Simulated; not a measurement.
# The substitutional impurity F_N in AlN (F-43m) at charge −1, part 2 of 2

How does the lattice of AlN (F-43m) respond to F_N at charge −1, and which states lie at the filling edge? The model is a cell of 54 host atoms with 1 N taken out and 1 F put in.

Plane-wave PAW DFT, r2SCAN, HSE06 and PBE0; relaxation and single points of a defect supercell at fixed charge in a uniform background.

So far. Step 4 (Levels and charges at this geometry): Under HSE06 at the first k-point of a 2×2×2 shifted mesh, the highest filled state is spin up, spread over 13 of 54 atoms, and the lowest empty one, 1.40 eV above it, is spin down, spread over 25 of 54 atoms.

**4. Levels and charges at this geometry (continued)**

Valence density in the ac plane at fractional y = 0.417, through the centre, with atoms of N within 0.45 Å of it. It is the smooth field of the valence electrons, not physical close to the nuclei.

Ten even steps from '_' (0.1 e/Å³) to '@' (3.4 e/Å³), each cell a mean:
```
____......______________..____________........______
____________________________________________________
..______________......______________________________
::--..__________::==--..__________::::::__________..
++%%**::________::##@@++::______..--****--..______..
==@@@@**::______::**@@@@==..______--%%@@%%--______..
::**@@%%--..____..--**%%++::______..++%%@@++..______
__::====::..______..::--::..________..--++--..______
____......____________________________........______
____________________________________________________
..__________________________________________________
::--..____________________________..::::..________..
==##**::__________________________..++**==..______..
==@@@@##::________________________..++@@@@++..____..
::**@@%%==..______________________..--##@@%%--..____
__::====--..________________________..--++++--..____
____......______________________________......______
____________________________________________________
..________________..________________________________
::::..__________..----..__________..::..__________..
==##**::________::**%%++::________::++**--..______..
==@@@@##::______..++@@@@++..______::##@@%%--..____..
::**@@%%==..____..--##@@##--..____..++@@@@**::______
__::====--..______..::----::..______..==**++::______
```
Columns run along a (9.3 Å), rows up along c (9.3 Å). Atoms in or near the plane, at fractional coordinates: N at (0.08, 0.08), N at (0.08, 0.41), N at (0.08, 0.75), N at (0.41, 0.09), N at (0.40, 0.76), N at (0.75, 0.07), N at (0.76, 0.41), N at (0.74, 0.75).

**5. Single point on the relaxed structure, PBE0**

PBE0 on the same structure is run to see how far the result rests on the functional.

Input file qm1_M1.hyb2/input.yaml:

```yaml
crystal:
  checkpoint: "../qm1_M1.hrelax.run"
  host: checkpoint
total_charge: -1
basis:
  ecutwfc: 420
  xc_grid: 2
hamiltonian:
  xc: pbe0
  pseudopotentials: { kind: paw, paw: { folder: soft_1 } }
kpoints:
  mp_grid: { grid: [2, 2, 2], shift: [0.5, 0.5, 0.5] }
magnetization:
  spin_polarized: true
  initial_magnetization: 1
  spin_locking: { lock_magnetization: hard }
scf:
  occupations: { method: fixed }
  max_iter: 80
output:
  forces: true
  charged_corrections:
    epsilon: 4.64
    static_epsilon: 8.51
    defect_position: [0.416667, 0.416667, 0.416667]
  eigenvalues: true
checkpoint:
  read: "../qm1_M1.hrelax.run"
  write: "../qm1_M1.hyb2.run"
  compress: false
  write_wavefunctions: false
  write_every: 100000
```

Started as:

```sh
$ dft run input.yaml --threads 8 --pin off --max-ram 18841MiB --backend cpu --events-out ev --progress --plain --runs-dir out
```

Elapsed: 6.7 min, on 8 threads of Arm Neoverse V2, shared host; peak memory 8.1 GiB; 51 min of CPU time.

Under PBE0 at a 2×2×2 shifted mesh the largest force component on this structure is 0.24 eV/Å, so it isn't at rest in these settings. Filled and empty levels lie 1.56 eV apart.

The largest moments in the atoms' spheres: N44 0.03, N12 0.03, N32 0.02, N10 0.02, N34 0.02, N46 0.02 μB.

**6. Outcome**

```
charge                                                                 : −1
total moment                                                           : 1.00 μB, locked in the input
energy gained in the first finished relaxation of this state as set up : 3.89 eV, from the randomly displaced start
largest displacement from the ideal sites (HSE06)                      : 1.75 Å, counted against the far atoms
neighbours of F28 (HSE06)                                              : Al 1.77, Al 1.78, Al 2.09, Al 2.14, N 2.33, N 2.35, N 2.35, N 2.37 Å
move of F28 off its site                                               : 1.75 Å
highest filled state at the first k-point                              : spin up, spread over 13 of 54 atoms
lowest empty state at the first k-point                                : 1.40 eV above it, spin down, spread over 25 of 54 atoms
largest moment in an atom's sphere                                     : 0.03 μB on N44, 3.2 Å from the centre
largest moment in an atom's sphere                                     : 0.03 μB on N44, 3.2 Å from the centre
```

**Reading.** At charge −1 the cell relaxes by 3.89 eV from its start (a figure that depends in part on that start) in its first finished relaxation; after the last one (HSE06) atoms stand up to 1.75 Å from the ideal sites; at the first k-point the highest filled state is spread over 13 of 54 atoms and the lowest empty one lies 1.40 eV above it. The energy fell by 3.895 eV from the randomly displaced start; against the sites as typed, F28 ends farthest off, by 1.72 Å, once the mean shift is taken out. F28 ends 1.73 Å from where it was put, so the defect's name tells the start alone. Under HSE06, first to last step the energy falls by 0.001 eV; the largest move, 0.011 Å, is that of Al29. Under HSE06 at a 2×2×2 shifted mesh the largest force component on this structure is 0.23 eV/Å, so it isn't at rest in these settings. Limits: the structures are those of HSE06; force components of up to 0.24 eV/Å remain in a run at the final settings.

[Logs are printed without paths, hosts, clocks, repeated set-up lines and the standing remarks that a program may print on its own settings, such as how far it seeks lower states.]

[Hosts, paths, dates, database ids (printed as entryN), source tags and the programs' standing remarks are cut or masked in the printed files.]

[A defect's name tells the site on which it was built; relaxed atoms can leave that site.]

[For some hosts the program warned that the k-mesh of the response run may be too coarse for force constants and the static dielectric constant; such warnings are not shown here.]
